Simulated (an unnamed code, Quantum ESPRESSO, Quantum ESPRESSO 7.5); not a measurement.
# Conductance against width: vacuum gaps between two Al(100) faces

Aim: how the conductance falls as the barrier grows, for vacuum gaps between two Al(100) faces.

Calculated with Quantum ESPRESSO 7.5; plane-wave DFT, PBE, GBRV ultrasoft pseudopotentials (cross-check by the unnamed code with PAW datasets).

### Step 1. Starting point

The cell holds 12 atoms: 12 Al. Cell: a = 2.857 Å, b = 2.857 Å, c = 25.220 Å, α = 90.0°, β = 90.0°, γ = 90.0°. It derives from Al. Regions: left lead, 6 atoms (6 Al); right lead, 6 atoms (6 Al). The structure is stacked along c, and the current runs across the ab planes.

### Step 2. Self-consistent run, 3 Å

One periodic cell holds a stretch of lead, the junction and more lead; the atoms stay as built.

The input, j0.scf.in:

```
&control
  prefix = 'j0.scf'
  outdir = './out'
  pseudo_dir = './pseudo'
  calculation = 'scf'
  tprnfor = .true.
/
&system
  ibrav = 0
  nat = 12
  ntyp = 1
  ecutwfc = 40
  ecutrho = 200
  occupations = 'smearing'
  smearing = 'mv'
  degauss = 0.01
/
&electrons
  conv_thr = 1e-07
  mixing_beta = 0.25
  electron_maxstep = 120
  mixing_mode = 'local-TF'
/
ATOMIC_SPECIES
  Al  26.9815  al_pbe_v1.uspp.F.UPF
CELL_PARAMETERS angstrom
  2.85671139599365 0.00000000000000 0.00000000000000
  0.00000000000000 2.85671139599365 0.00000000000000
  0.00000000000000 0.00000000000000 25.22000000000000
ATOMIC_POSITIONS crystal
  Al  0.000000000000 0.000000000000 0.000000000000
  Al  0.500000000000 0.500000000000 0.080095162569
  Al  0.000000000000 0.000000000000 0.160190325139
  Al  0.500000000000 0.500000000000 0.240285487708
  Al  0.000000000000 0.000000000000 0.320380650278
  Al  0.500000000000 0.500000000000 0.400475812847
  Al  0.000000000000 0.000000000000 0.519429024584
  Al  0.500000000000 0.500000000000 0.599524187153
  Al  0.000000000000 0.000000000000 0.679619349722
  Al  0.500000000000 0.500000000000 0.759714512292
  Al  0.000000000000 0.000000000000 0.839809674861
  Al  0.500000000000 0.500000000000 0.919904837431
K_POINTS automatic
  8 8 1 0 0 0
```

Command:

```bash
> OMP_NUM_THREADS=1 mpirun -n 4 pw.x -nk 4 -in j0.scf.in > j0.scf.out
```

The log of the run:

```text
Program PWSCF v.7.5 starts
[citation notice left out]

     Parallel version (MPI & OpenMP), running on       4 processor cores
     Number of MPI processes:                 4
     Threads/MPI process:                     1

     MPI processes distributed on     1 nodes
[...]
Current dimensions of program PWSCF are:
     Max number of different atomic species (ntypx) = 10
     Max number of k-points (npk) =  40000
     Max angular momentum in pseudopotentials (lmaxx) =  4
     Message from routine setup:
     using ibrav=0 with symmetry is DISCOURAGED, use correct ibrav instead

     K-points division:     npool     =       4
     Subspace diagonalization in iterative solution of the eigenvalue problem:
     a serial algorithm will be used

     G-vector sticks info
     --------------------
     sticks:   dense  smooth     PW     G-vecs:    dense   smooth      PW
     Sum         465     373    121                66223    47451    8613

     Using Slab Decomposition

     bravais-lattice index     =            0
     lattice parameter (alat)  =       5.3984  a.u.
     unit-cell volume          =    1388.9110 (a.u.)^3
     number of atoms/cell      =           12
     number of atomic types    =            1
     number of electrons       =        36.00
     number of Kohn-Sham states=           22
     kinetic-energy cutoff     =      40.0000  Ry
     charge density cutoff     =     200.0000  Ry
     scf convergence threshold =      1.0E-07
     mixing beta               =       0.2500
     number of iterations used =            8  local-TF  mixing
     Exchange-correlation= SLA  PW   PBE  PBE
                           (   1   4   3   4   0   0   0)

     celldm(1)=   5.398402  celldm(2)=   0.000000  celldm(3)=   0.000000
     celldm(4)=   0.000000  celldm(5)=   0.000000  celldm(6)=   0.000000

     crystal axes: (cart. coord. in units of alat)
               a(1) = (   1.000000   0.000000   0.000000 )
               a(2) = (   0.000000   1.000000   0.000000 )
               a(3) = (   0.000000   0.000000   8.828333 )

     reciprocal axes: (cart. coord. in units 2 pi/alat)
               b(1) = (  1.000000  0.000000  0.000000 )
               b(2) = (  0.000000  1.000000  0.000000 )
               b(3) = (  0.000000  0.000000  0.113272 )

     PseudoPot. # 1 for Al read from file:
     ./pseudo/al_pbe_v1.uspp.F.UPF
     Pseudo is Ultrasoft + core correction, Zval =  3.0
     Generated by new atomic code, or converted to UPF format
     Using radial grid of  893 points,  3 beta functions with:
                l(1) =   0
                l(2) =   1
                l(3) =   2
     Q(r) pseudized with  8 coefficients,  rinner =    0.900   0.900   0.900
                                                       0.900   0.900

     atomic species   valence    mass     pseudopotential
     Al                3.00    26.98150     Al( 1.00)

      8 Sym. Ops. (no inversion) found

   Cartesian axes

     site n.     atom                  positions (alat units)
         1        Al     tau(   1) = (   0.0000000   0.0000000   0.0000000  )
         2        Al     tau(   2) = (   0.5000000   0.5000000   0.7071068  )
         3        Al     tau(   3) = (   0.0000000   0.0000000   1.4142136  )
         4        Al     tau(   4) = (   0.5000000   0.5000000   2.1213203  )
         5        Al     tau(   5) = (   0.0000000   0.0000000   2.8284271  )
         6        Al     tau(   6) = (   0.5000000   0.5000000   3.5355339  )
         7        Al     tau(   7) = (   0.0000000   0.0000000   4.5856925  )
         8        Al     tau(   8) = (   0.5000000   0.5000000   5.2927993  )
         9        Al     tau(   9) = (   0.0000000   0.0000000   5.9999061  )
        10        Al     tau(  10) = (   0.5000000   0.5000000   6.7070128  )
        11        Al     tau(  11) = (   0.0000000   0.0000000   7.4141196  )
        12        Al     tau(  12) = (   0.5000000   0.5000000   8.1212264  )

     number of k points=    15  Marzari-Vanderbilt smearing, width (Ry)=  0.0100
                       cart. coord. in units 2pi/alat
        k(    1) = (   0.0000000   0.0000000   0.0000000), wk =   0.0312500
        k(    2) = (   0.0000000   0.1250000   0.0000000), wk =   0.1250000
        k(    3) = (   0.0000000   0.2500000   0.0000000), wk =   0.1250000
        k(    4) = (   0.0000000   0.3750000   0.0000000), wk =   0.1250000
        k(    5) = (   0.0000000  -0.5000000   0.0000000), wk =   0.0625000
        k(    6) = (   0.1250000   0.1250000   0.0000000), wk =   0.1250000
        k(    7) = (   0.1250000   0.2500000   0.0000000), wk =   0.2500000
        k(    8) = (   0.1250000   0.3750000   0.0000000), wk =   0.2500000
        k(    9) = (   0.1250000  -0.5000000   0.0000000), wk =   0.1250000
        k(   10) = (   0.2500000   0.2500000   0.0000000), wk =   0.1250000
[...]
k(   15) = (  -0.5000000  -0.5000000   0.0000000), wk =   0.0312500

     Dense  grid:    66223 G-vectors     FFT dimensions: (  25,  25, 216)

     Smooth grid:    47451 G-vectors     FFT dimensions: (  24,  24, 192)

     Estimated max dynamical RAM per process >      84.85 MB

     Estimated total dynamical RAM >     290.91 MB

     Initial potential from superposition of free atoms

     starting charge      35.9704, renormalised to      36.0000
     Starting wfcs are   48 randomized atomic wfcs

     total cpu time spent up to now is        1.5 secs

     per-process dynamical memory:    58.0 Mb

     Self-consistent Calculation

     iteration #  1     ecut=    40.00 Ry     beta= 0.25
     Davidson diagonalization with overlap
     ethr =  1.00E-02,  avg # of iterations =  2.7

     total cpu time spent up to now is        3.6 secs

     total energy              =     -80.47022873 Ry
     estimated scf accuracy    <       0.47102123 Ry

     iteration #  2     ecut=    40.00 Ry     beta= 0.25
[...]
total energy              =     -80.42837564 Ry
     estimated scf accuracy    <       0.33746650 Ry

     iteration #  3     ecut=    40.00 Ry     beta= 0.25
[...]
total energy              =     -80.44883775 Ry
     estimated scf accuracy    <       0.01605946 Ry

     iteration #  4     ecut=    40.00 Ry     beta= 0.25
[...]
total energy              =     -80.45178702 Ry
     estimated scf accuracy    <       0.00949412 Ry

     iteration #  5     ecut=    40.00 Ry     beta= 0.25
[...]
total energy              =     -80.45163602 Ry
     estimated scf accuracy    <       0.01276943 Ry

     iteration #  6     ecut=    40.00 Ry     beta= 0.25
[...]
total energy              =     -80.45131034 Ry
     estimated scf accuracy    <       0.00868814 Ry

     iteration #  7     ecut=    40.00 Ry     beta= 0.25
[...]
total energy              =     -80.45138230 Ry
     estimated scf accuracy    <       0.00196434 Ry

     iteration #  8     ecut=    40.00 Ry     beta= 0.25
[...]
total energy              =     -80.45138702 Ry
     estimated scf accuracy    <       0.00144906 Ry

     iteration #  9     ecut=    40.00 Ry     beta= 0.25
[...]
total energy              =     -80.45138331 Ry
     estimated scf accuracy    <       0.00115813 Ry

     iteration # 10     ecut=    40.00 Ry     beta= 0.25
[...]
total energy              =     -80.45134289 Ry
     estimated scf accuracy    <       0.00088465 Ry

     iteration # 11     ecut=    40.00 Ry     beta= 0.25
[...]
total energy              =     -80.45135606 Ry
     estimated scf accuracy    <       0.00007602 Ry

     iteration # 12     ecut=    40.00 Ry     beta= 0.25
[...]
total energy              =     -80.45136795 Ry
     estimated scf accuracy    <       0.00003989 Ry

     iteration # 13     ecut=    40.00 Ry     beta= 0.25
[...]
total energy              =     -80.45136848 Ry
     estimated scf accuracy    <       0.00001910 Ry

     iteration # 14     ecut=    40.00 Ry     beta= 0.25
[...]
total energy              =     -80.45136861 Ry
     estimated scf accuracy    <       0.00002036 Ry

[...]
iteration # 19     ecut=    40.00 Ry     beta= 0.25
[...]
total energy              =     -80.45136805 Ry
     estimated scf accuracy    <       0.00002457 Ry

     iteration # 20     ecut=    40.00 Ry     beta= 0.25
[...]
total energy              =     -80.45136741 Ry
     estimated scf accuracy    <       0.00001651 Ry

     iteration # 21     ecut=    40.00 Ry     beta= 0.25
[...]
total energy              =     -80.45136781 Ry
     estimated scf accuracy    <       0.00000137 Ry

     iteration # 22     ecut=    40.00 Ry     beta= 0.25
[...]
total energy              =     -80.45136823 Ry
     estimated scf accuracy    <       0.00000438 Ry

     iteration # 23     ecut=    40.00 Ry     beta= 0.25
[...]
total energy              =     -80.45136794 Ry
     estimated scf accuracy    <       0.00000437 Ry

     iteration # 24     ecut=    40.00 Ry     beta= 0.25
[...]
total energy              =     -80.45136767 Ry
     estimated scf accuracy    <       0.00000153 Ry

     iteration # 25     ecut=    40.00 Ry     beta= 0.25
[...]
total energy              =     -80.45136787 Ry
     estimated scf accuracy    <       0.00000027 Ry

     iteration # 26     ecut=    40.00 Ry     beta= 0.25
[...]
End of self-consistent calculation

          k = 0.0000 0.0000 0.0000 (  5991 PWs)   bands (ev):

    -3.6469  -3.4526  -3.1843  -2.7188  -2.3380  -1.5390  -1.0364   0.1300
     0.6060   2.2179   2.5954   4.4471   5.2558   7.6114   8.0463  10.9023
    11.1902  13.0886  13.0887  13.2541  13.2543  13.4930

          k = 0.0000 0.1250 0.0000 (  5967 PWs)   bands (ev):

    -3.3636  -3.1696  -2.9016  -2.4369  -2.0566  -1.2591  -0.7569   0.4071
     0.8829   2.4909   2.8684   4.7114   5.5270   7.8675   8.2967   9.6045
     9.7910   9.9994  10.4162  10.7976  11.1828  11.4609

          k = 0.0000 0.2500 0.0000 (  5951 PWs)   bands (ev):

    -2.5164  -2.3234  -2.0564  -1.5942  -1.2153  -0.4224   0.0787   1.2352
     1.7106   3.3061   3.6829   5.5030   6.0906   6.4120   6.4843   6.6827
     7.1087   7.4773   8.2208   8.6412   8.7627   9.1456

          k = 0.0000 0.3750 0.0000 (  5941 PWs)   bands (ev):

    -1.1142  -0.9227  -0.6575  -0.1996   0.1770   0.9618   1.4609   2.6012
     3.0731   3.2833   3.4700   3.7301   4.1908   4.5574   4.6745   5.0441
     5.3236   5.8110   6.8008   6.9456   7.3646   7.7443

          k = 0.0000-0.5000 0.0000 (  5922 PWs)   bands (ev):

     0.8276   0.8276   1.0166   1.0166   1.2788   1.2788   1.7290   1.7290
     2.1037   2.1037   2.8764   2.8764   3.3940   3.3940   4.5078   4.5078
     4.9915   4.9915   6.5302   6.5302   6.9408   6.9408

          k = 0.1250 0.1250 0.0000 (  5965 PWs)   bands (ev):

    -3.0807  -2.8870  -2.6194  -2.1555  -1.7757  -0.9797  -0.4779   0.6836
     1.1593   2.7635   3.1409   4.9758   5.7975   8.1262   8.5544   9.2959
     9.4745   9.7268  10.1487  10.5156  10.7792  10.9700

[...]
the Fermi energy is     7.4455 ev

!    total energy              =     -80.45136788 Ry
     estimated scf accuracy    <          6.3E-09 Ry
     smearing contrib. (-TS)   =       0.00046483 Ry
     internal energy E=F+TS    =     -80.45183272 Ry

     The total energy is F=E-TS. E is the sum of the following terms:
     one-electron contribution =      28.60497392 Ry
     hartree contribution      =       3.11799826 Ry
     xc contribution           =     -51.36108440 Ry
     ewald contribution        =     -60.81372050 Ry

     convergence has been achieved in  26 iterations

     Forces acting on atoms (cartesian axes, Ry/au):

     atom    1 type  1   force =     0.00000000    0.00000000    0.00432814
     atom    2 type  1   force =     0.00000000    0.00000000   -0.00287763
     atom    3 type  1   force =     0.00000000    0.00000000   -0.00275630
     atom    4 type  1   force =     0.00000000    0.00000000    0.00682646
     atom    5 type  1   force =     0.00000000    0.00000000   -0.00567134
     atom    6 type  1   force =     0.00000000    0.00000000    0.02336660
     atom    7 type  1   force =     0.00000000    0.00000000   -0.02337851
     atom    8 type  1   force =     0.00000000    0.00000000    0.00564809
     atom    9 type  1   force =     0.00000000    0.00000000   -0.00678619
     atom   10 type  1   force =     0.00000000    0.00000000    0.00275934
     atom   11 type  1   force =     0.00000000    0.00000000    0.00284317
     atom   12 type  1   force =     0.00000000    0.00000000   -0.00430183

     Total force =     0.036305     Total SCF correction =     0.000117

[...]
=------------------------------------------------------------------------------=
   JOB DONE.
=------------------------------------------------------------------------------=
```

Run time: 45 s. Hardware: 4 MPI ranks of Arm Neoverse N1, shared host; peak memory 0.41 GiB.

Numbers from this step:

```
free energy  : -1094.5966 eV
Fermi energy : 7.446 eV
```

The run needed 26 iterations to bring the estimated error under 1e-07 Ry; the largest force on any atom, held or free, is 0.60 eV/Å.

(Continued in part 2 of 6.)

[Logs are printed without paths, hosts, clocks, repeated set-up lines and the standing remarks that a program may print on its own settings, such as how far it seeks lower states.]

[Hosts, paths, dates, database ids (printed as entryN), source tags and the programs' standing remarks are cut or masked in the printed files.]

[Maps of the electrostatic potential energy from the unnamed code leave out the sawtooth potential of an applied field or a dipole correction, so their vacuum need not be flat; planar profiles and work functions include it.]
